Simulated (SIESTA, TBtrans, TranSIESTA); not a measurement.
# Green-function transport: 7 atomic layers of GaSb(001), Sb-terminated, between W(100) leads (relaxed at zero bias, lead layers held), part 4 of 4

A study of how the conductance of 7 atomic layers of GaSb(001), Sb-terminated, between W(100) leads (relaxed at zero bias, lead layers held) changes with the level of theory. The current runs along the third cell vector; the first and last atoms are layers of the leads.

SIESTA 5.4.2, TranSIESTA 5.4.2 and TBtrans 5.4.2; PBE, numerical atomic orbitals (DZP), PseudoDojo norm-conserving files converted to PSML; other levels are named step by step (the session's first sound run).

So far, conductance (G₀): step 6 (T(E) at 0 V) 0.260; step 8 (case basis SZP, periodic cell) 0.264; step 10 (LDA PseudoDojo norm-conserving, case functional LDA, periodic …) 0.258.

### Step 11. Self-consistent junction, 0 V

This step: PBE, numerical atomic orbitals (DZP), PseudoDojo norm-conserving files converted to PSML; periodic run of the junction (SIESTA 5.4.2).

 The transverse mesh named in this case acts in the transmission step alone.

DEV.fdf reads:

```
SystemLabel DEV
NumberOfAtoms 33
NumberOfSpecies 3
%block ChemicalSpeciesLabel
  1 74 W
  2 51 Sb
  3 31 Ga
%endblock ChemicalSpeciesLabel
LatticeConstant 1.0 Ang
%block LatticeVectors
  4.497199 0.000000 0.000000
  0.000000 4.497199 0.000000
  0.000000 0.000000 32.459821
%endblock LatticeVectors
AtomicCoordinatesFormat Ang
%block AtomicCoordinatesAndAtomicSpecies
  0.000000 0.000000 0.795000 1
  2.248600 2.248600 0.795000 1
  2.248600 0.000000 2.385000 1
  0.000000 2.248600 2.385000 1
  0.000000 0.000000 3.975000 1
  2.248600 2.248600 3.975000 1
  2.248600 0.000000 5.565000 1
  0.000000 2.248600 5.565000 1
  -0.000000 -0.000000 7.137636 1
  2.248598 2.248599 7.189756 1
  2.248601 -0.000001 8.670351 1
  -0.000000 2.248601 8.661437 1
  0.000000 0.000004 10.426753 2
  2.248602 0.000001 12.235246 3
  2.248597 2.248600 13.823173 2
  -0.000004 2.248602 15.433452 3
  -0.000001 0.000000 17.043736 2
  2.248599 -0.000002 18.615606 3
  2.248597 2.248598 20.428467 2
  2.248605 0.000000 22.194961 1
  -0.000003 2.248601 22.200765 1
  -0.000001 0.000003 23.675419 1
  2.248598 2.248603 23.730151 1
  2.248602 0.000017 25.305863 1
  -0.000018 2.248588 25.305994 1
  0.000000 0.000000 26.894821 1
  2.248600 2.248600 26.894821 1
  2.248600 0.000000 28.484821 1
  0.000000 2.248600 28.484821 1
  0.000000 0.000000 30.074821 1
  2.248600 2.248600 30.074821 1
  2.248600 0.000000 31.664821 1
  0.000000 2.248600 31.664821 1
%endblock AtomicCoordinatesAndAtomicSpecies
XC.Functional GGA
XC.Authors PBE
PAO.BasisSize DZP
PAO.EnergyShift 0.01 Ry
PAO.SplitNorm 0.15
Mesh.Cutoff 300 Ry
ElectronicTemperature 300 K
Spin non-polarized
MaxSCFIterations 200
SCF.MustConverge true
SCF.DM.Tolerance 0.0001
SCF.H.Tolerance 0.001 eV
SCF.Mixer.Method Pulay
SCF.Mixer.Weight 0.05
SCF.Mixer.History 10
WriteMullikenPop 1
%block kgrid.MonkhorstPack
  6 0 0 0.0
  0 6 0 0.0
  0 0 2 0.0
%endblock kgrid.MonkhorstPack
%block TS.Elecs
  Left
  Right
%endblock TS.Elecs
%block TS.Elec.Left
  HS ELEC.TSHS
  DM-init bulk
  chemical-potential Left
  semi-inf-direction -A3
  electrode-position 1
  bulk true
  Eta 0.0001 eV
  Out-of-core true
  tbt.Out-of-core false
%endblock TS.Elec.Left
%block TS.Elec.Right
  HS ELEC.TSHS
  DM-init bulk
  chemical-potential Right
  semi-inf-direction +A3
  electrode-position end -1
  bulk true
  Eta 0.0001 eV
  Out-of-core true
  tbt.Out-of-core false
%endblock TS.Elec.Right
%block TS.ChemPots
  Left
  Right
%endblock TS.ChemPots
%block TS.ChemPot.Left
  mu V/2
  contour.eq
    begin
      C-Left
      T-Left
    end
%endblock TS.ChemPot.Left
%block TS.Contour.C-Left
  part circle
  from -100.0 eV + V/2 to -10 kT + V/2
  points 40
  method g-legendre
%endblock TS.Contour.C-Left
%block TS.Contour.T-Left
  part tail
  from prev to inf
  points 10
  method g-fermi
%endblock TS.Contour.T-Left
%block TS.ChemPot.Right
  mu -V/2
  contour.eq
    begin
      C-Right
      T-Right
    end
%endblock TS.ChemPot.Right
%block TS.Contour.C-Right
  part circle
  from -100.0 eV - V/2 to -10 kT - V/2
  points 40
  method g-legendre
%endblock TS.Contour.C-Right
%block TS.Contour.T-Right
  part tail
  from prev to inf
  points 10
  method g-fermi
%endblock TS.Contour.T-Right
TS.Elecs.Neglect.Principal true
TS.Contours.Eq.Pole 2.5 eV
%block TS.Contours.nEq
  neq
%endblock TS.Contours.nEq
%block TS.Contour.nEq.neq
  part line
  from -|V|/2 - 5 kT to |V|/2 + 5 kT
  delta 0.02 eV
  method mid-rule
%endblock TS.Contour.nEq.neq
Diag.ParallelOverK true
SaveElectrostaticPotential true
DM.UseSaveDM true
SolutionMethod diagon
TS.HS.Save true
```

Started as:

```
OMP_NUM_THREADS=1 mpirun -n 4 siesta DEV.fdf > dense.scf0.out
```

The log of the run:

```text
[...]
initatomlists: Number of atoms, orbitals, and projectors:     33   620   958
siesta: k-grid: Number of k-points = 46
Attempting to read DM from file... Failed...
InitMesh: MESH = 48 x 48 x 360 = 829440
[...]
iscf     Eharris(eV)        E_KS(eV)     FreeEng(eV)     dDmax    Ef(eV) dHmax(eV)
[...]
scf:   24   -69774.361180   -69774.361176   -69774.414322  0.000087 -3.304417  0.002883
   scf:   25   -69774.361178   -69774.361177   -69774.414324  0.000056 -3.304427  0.002303
   scf:   26   -69774.361184   -69774.361181   -69774.414326  0.000148 -3.304505  0.001246
   scf:   27   -69774.361181   -69774.361181   -69774.414327  0.000054 -3.304531  0.000727
[...]
SCF Convergence by DM+H criterion
max |DM_out - DM_in|         :     0.0000539828
max |H_out - H_in|      (eV) :     0.0007267994
SCF cycle converged after 27 iterations
siesta:         Total =  -69774.361181
siesta:         Fermi =      -3.304531
Job completed
```

Run time: 6 min. Hardware: 4 MPI ranks of Arm Neoverse V1, shared host; peak memory 1.6 GiB.

Counted from each run's Fermi level, the end layer's on-site energies lie 0.050 eV from those of the bulk electrode, a step that scatters a little.

### Step 12. T(E) at 0 V (run 2)

This step: PBE, numerical atomic orbitals (DZP), PseudoDojo norm-conserving files converted to PSML; Hamiltonian of the periodic cell between leads' self-energies (TBtrans 5.4.2).

TBT.fdf reads:

```
TS.Voltage 0 eV
TBT.HS DEV.TSHS
%block TBT.k
  24 0 0 0.0
  0 24 0 0.0
  0 0 1 0.0
%endblock TBT.k
%block TBT.Contour.line
  from -0.62 eV to 0.62 eV
  delta 0.04 eV
  method mid-rule
%endblock TBT.Contour.line
TBT.T.Bulk true
TBT.DOS.Gf true
TBT.T.Eig 0
TBT.Elecs.Eta 0.0001 eV
%include DEV.fdf
```

Started as:

```
OMP_NUM_THREADS=1 mpirun -n 4 tbtrans TBT.fdf > dense.tbt0.out
```

The log of the run:

```text
[set-up: chosen lines alone; mixer, timer, moment and ruler lines and repeats of a warning are left out throughout]
                           *  WELCOME TO TBtrans  *
reinit: Reading from file TBT.fdf
reinit: System Label: DEV
tbt: Number of transport k-points = 290
tbt: Electronic temperature (reference)             =  300.0000 K
tbt: No applied bias
tbt:           >> Electrodes <<
tbt: >> Left
tbt:   Chemical shift                               =    0.000000 eV
tbt:   Electronic temperature                       =  300.000000 K
[...]
tbt:   Electronic temperature                       =  300.000000 K
tbt:   Electrode self-energy imaginary Eta          =  0.1000E-03 eV
ts:              >> TBtrans contour <<
 Left principal cell is perfect!
 Right principal cell is perfect!
Region (17): [A]-device
  [ 9 -- 25 ]
  [ 1 -- 8 ]
  [ 9 -- 14 ]
  [ 26 -- 33 ]
  [ 19 -- 25 ]
Region (3): [TRI] device region
tbt: [memory] sum of electrode and sparse: 20.303 MB
tbt: Estimated file size of DEV.TBT.nc: 21.381 MB
[...]
Currents (ensure entire Fermi function window):
Left -> Right, V [V] / I [A]:  0.00000     V /  0.00000     A
Left -> Right, V [V] / P [W]:  0.00000     V /  0.00000     W
```

Run time: 15 min. Hardware: 4 MPI ranks; peak memory 0.26 GiB.

One spin. Table of transmission by energy, zero at the Fermi level:

energy (eV), transmission and a bar from the least value:
```
   -0.600      0.126 
   -0.560      0.140 ###
   -0.520      0.147 ####
   -0.480      0.182 ############
   -0.440      0.196 ###############
   -0.400      0.184 ############
   -0.360      0.203 ################
   -0.320      0.210 ##################
   -0.280      0.205 #################
   -0.240      0.206 #################
   -0.200      0.226 #####################
   -0.160      0.246 #########################
   -0.120      0.247 ##########################
   -0.080      0.247 ##########################
   -0.040      0.236 #######################
    0.000      0.218 ####################
    0.040      0.222 ####################
    0.080      0.219 ####################
    0.120      0.230 ######################
    0.160      0.237 ########################
    0.200      0.267 ##############################
    0.240      0.254 ###########################
    0.280      0.229 ######################
    0.320      0.232 #######################
    0.360      0.219 ####################
    0.400      0.233 #######################
    0.440      0.223 #####################
    0.480      0.221 ####################
    0.520      0.232 ######################
    0.560      0.253 ###########################
    0.600      0.223 #####################
```

The conductance is 0.226 G0, 13 % under that of the case periodic cell. The layers next to the electrodes carry up to 12 times the density of states of their neighbours, as a mean over the energy window, which a clean join to the bulk electrodes would not give, so these densities of states aren't the junction's own. In two junctions of this kind that were run again with their own Hamiltonian in the electrode layers, the excess vanished and the conductance moved by 4 and 5 % (one of them with a smaller broadening too); single k-points can move more. Per area that is a resistance of 0.0115 Ω µm², or 10.5 fΩ m² once the contact resistance of the lead's 2.403 channels (thermal mean) is taken off.

### Step 13. Levels compared

This step: transmission of one junction over levels of basis, functional and code, with cost (SIESTA post-processed).

The levels are set side by side. They share one geometry, unless a row names other leads, so they differ by the settings that each row names.

Times from shared hosts; unsound rungs are left out. Ladder, by row:

| level | program | T at E_F, sum over listed spins | conductance (G0) | r.m.s. of T(E) from the first row | core-minutes, all zero-bias steps |
| --- | --- | --- | --- | --- | --- |
| periodic cell | TBtrans | 0.2454 | 0.2595 | 0 | 43.71 |
| basis SZP, periodic cell | TBtrans | 0.2465 | 0.2642 | 0.02878 | 16.78 |
| functional LDA, periodic cell | TBtrans | 0.2389 | 0.2583 | 0.01869 | 40.77 |
| periodic cell, transverse k mesh 24×24 | TBtrans | 0.2179 | 0.2261 | 0.02792 | 85.98 |

1e-10 stands for smaller values and for energies where a level's lead has no channel. Transmission against energy, zero at the Fermi level:

| energy (eV) | periodic cell | basis SZP, periodic cell | functional LDA, periodic cell | periodic cell, transverse k mesh … |
| --- | --- | --- | --- | --- |
| -0.600 | 0.0938 | 0.0779 | 0.119 | 0.126 |
| -0.520 | 0.203 | 0.202 | 0.215 | 0.147 |
| -0.480 | 0.225 | 0.234 | 0.231 | 0.182 |
| -0.440 | 0.204 | 0.202 | 0.198 | 0.196 |
| -0.360 | 0.187 | 0.139 | 0.214 | 0.203 |
| -0.280 | 0.176 | 0.155 | 0.163 | 0.205 |
| -0.240 | 0.208 | 0.186 | 0.203 | 0.206 |
| -0.200 | 0.272 | 0.231 | 0.256 | 0.226 |
| -0.120 | 0.273 | 0.255 | 0.261 | 0.247 |
| -0.040 | 0.288 | 0.305 | 0.285 | 0.236 |
| 0.000 | 0.245 | 0.246 | 0.239 | 0.218 |
| 0.040 | 0.251 | 0.253 | 0.259 | 0.222 |
| 0.120 | 0.245 | 0.233 | 0.259 | 0.230 |
| 0.200 | 0.257 | 0.224 | 0.272 | 0.267 |
| 0.240 | 0.266 | 0.206 | 0.256 | 0.254 |
| 0.280 | 0.216 | 0.201 | 0.210 | 0.229 |
| 0.360 | 0.191 | 0.152 | 0.193 | 0.219 |
| 0.440 | 0.191 | 0.180 | 0.216 | 0.223 |
| 0.480 | 0.215 | 0.168 | 0.248 | 0.221 |
| 0.520 | 0.264 | 0.190 | 0.279 | 0.232 |
| 0.560 | 0.270 | 0.265 | 0.278 | 0.253 |
| 0.600 | 0.223 | 0.239 | 0.220 | 0.223 |

### Step 14. What came out

```json
{
  "conductance, periodic cell": "0.260 G₀",
  "conductance, basis SZP, periodic cell": "0.264 G₀",
  "conductance, functional LDA, periodic cell": "0.258 G₀",
  "conductance, periodic cell, transverse k mesh 24×24": "0.226 G₀",
  "largest force component left on a free atom in the relaxation shown, at its settings": "0.0715 eV/Å"
}
```

**Reading.** The conductance is 0.260 G0 by periodic cell and spans 0.226 (periodic cell, transverse k mesh 24×24) to 0.264 G0 (basis SZP, periodic cell) over the 4 levels of the ladder counted here; side tests aren't counted. So the choice matters moderately. In the case periodic cell the junction passes 10 % of what the lead's channels allow. Among rungs that give a conductance the cost spans 17 to 86 core-minutes on shared hosts, where costs within about 30 % count as alike and the number of cycles enters too; among the ladder's rungs the cheapest within 10 % of the conductance by periodic cell is basis SZP, periodic cell, a match at the Fermi level that need not hold over the whole curve. In the case basis SZP, periodic cell T(E) doesn't run one way near the Fermi level; it lies from 0.25 to 0.31 within 0.08 eV. T(E) is not on one transverse mesh throughout (12×12 and 24×24), so differences between cases hold the meshes' errors too. The join to the bulk electrodes is poor in 3 of the transmission runs shown, as the density of states beside them shows, so differences of a few per cent between cases aren't significant. The barrier is strained to the lead's lattice, with one termination and registry; semilocal functionals give it too small a gap. Spin-orbit coupling is left out. Of the session's 16 records, 4 are not shown: repeated electrode runs and relaxations, cycles of the same form as earlier ones, some side tests of settings, or summaries that rest on unsound runs.

[Logs are printed without paths, hosts, clocks, repeated set-up lines and the standing remarks that a program may print on its own settings, such as how far it seeks lower states.]

[Hosts, paths, dates, database ids (printed as entryN), source tags and the programs' standing remarks are cut or masked in the printed files.]

[The hand estimate by Mott's formula is printed only where it lies within 25 % of the full integral.]
